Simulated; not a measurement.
Consider Ru(0001).

The structure is that after relaxation.

The cell holds 4 atoms: 4 Ru. Cell: a = 2.700 Å, b = 2.700 Å, c = 24.415 Å, α = 90.0°, β = 90.0°, γ = 60.0°. Vacuum lies along c.

```
Ru
1.0
     2.70000    0.00000    0.00000
     1.35000    2.33827    0.00000
     0.00000    0.00000   24.41520
Ru
4
Direct
  0.66667 0.66667 0.36862
  0.00000 0.00000 0.45621
  0.66667 0.66667 0.54459
  0.00000 0.00000 0.62999
```

Computed with an electronic-structure code: plane-wave DFT, PBE, built-in PAW. Run with cutoff 420 eV, 12×12×1 k-mesh, smearing width 0.1 eV, metal Ru, face 0001, adsorbate Si, site fcc, 4 layers, coverage 0, PAW set soft 2. Values taken over the cell's volume include its vacuum.

Running mean over 2.138 Å of the planar mean; the ramp of the sawtooth is left out.

Question: Give the electron's electrostatic potential energy less the Fermi level against z at this level of theory.

In the vacuum the potential turns flat, and its height over the Fermi level, 5.08 eV, is the work function of the face beside that plateau.

Electron's electrostatic potential energy less the Fermi level against z:

```
z (Å)  electron's electrostatic potential energy less the Fermi level (eV)
  3.0                                                                 5.08
  3.5                                                                 5.07
  4.0                                                                 5.07
  4.5                                                                 5.07
  5.0                                                                 5.07
  5.5                                                                 5.05
  6.0                                                                 4.98
  6.5                                                                 4.76
  7.0                                                                 3.94
  7.5                                                                0.744
  8.0                                                                -6.27
  8.5                                                                -12.3
  9.0                                                                -14.2
  9.5                                                                -14.5
 10.0                                                                -14.6
 10.5                                                                -14.7
 11.0                                                                -14.8
 11.5                                                                -14.8
 12.0                                                                -14.6
 12.5                                                                -14.7
 13.0                                                                -14.9
 13.5                                                                -15.0
 14.0                                                                -15.4
 14.5                                                                -15.4
 15.0                                                                -14.8
 15.5                                                                -14.1
 16.0                                                                -11.4
 16.5                                                                -4.48
 17.0                                                                 1.85
 17.5                                                                 4.21
 18.0                                                                 4.81
 18.5                                                                 4.98
 19.0                                                                 5.03
 19.5                                                                 5.04
 20.0                                                                 5.04
 20.5                                                                 5.05
 21.0                                                                 5.05
```

Measured cost of this study's runs, whether or not they are used above (PBE, cutoff 420 eV), all on 4 threads of Arm Neoverse V1, shared host:

| run | formula | atoms | k-mesh | wall time |
| --- | --- | --- | --- | --- |
| relaxation of atoms | Ru | 4 | 12×12×1 | 9.1 s |
| relaxation of atoms | SiRu36 | 37 | 4×4×1 | 9.6 min |
| relaxation of atoms and DOS | SiRu16 | 17 | 6×6×1 | 1.9 min |
| relaxation of atoms and DOS | SiRu8 | 18 | 6×6×1 | 4 min |
| relaxation of atoms | SiRu4 | 5 | 12×12×1 | 14 s |

[Logs are printed without paths, hosts, clocks, repeated set-up lines and the standing remarks that a program may print on its own settings, such as how far it seeks lower states.]

[Hosts, paths, dates, database ids (printed as entryN), source tags and the programs' standing remarks are cut or masked in the printed files.]

[Maps of the electrostatic potential energy from the program leave out the sawtooth potential of an applied field or a dipole correction, so their vacuum need not be flat; planar profiles and work functions include it.]
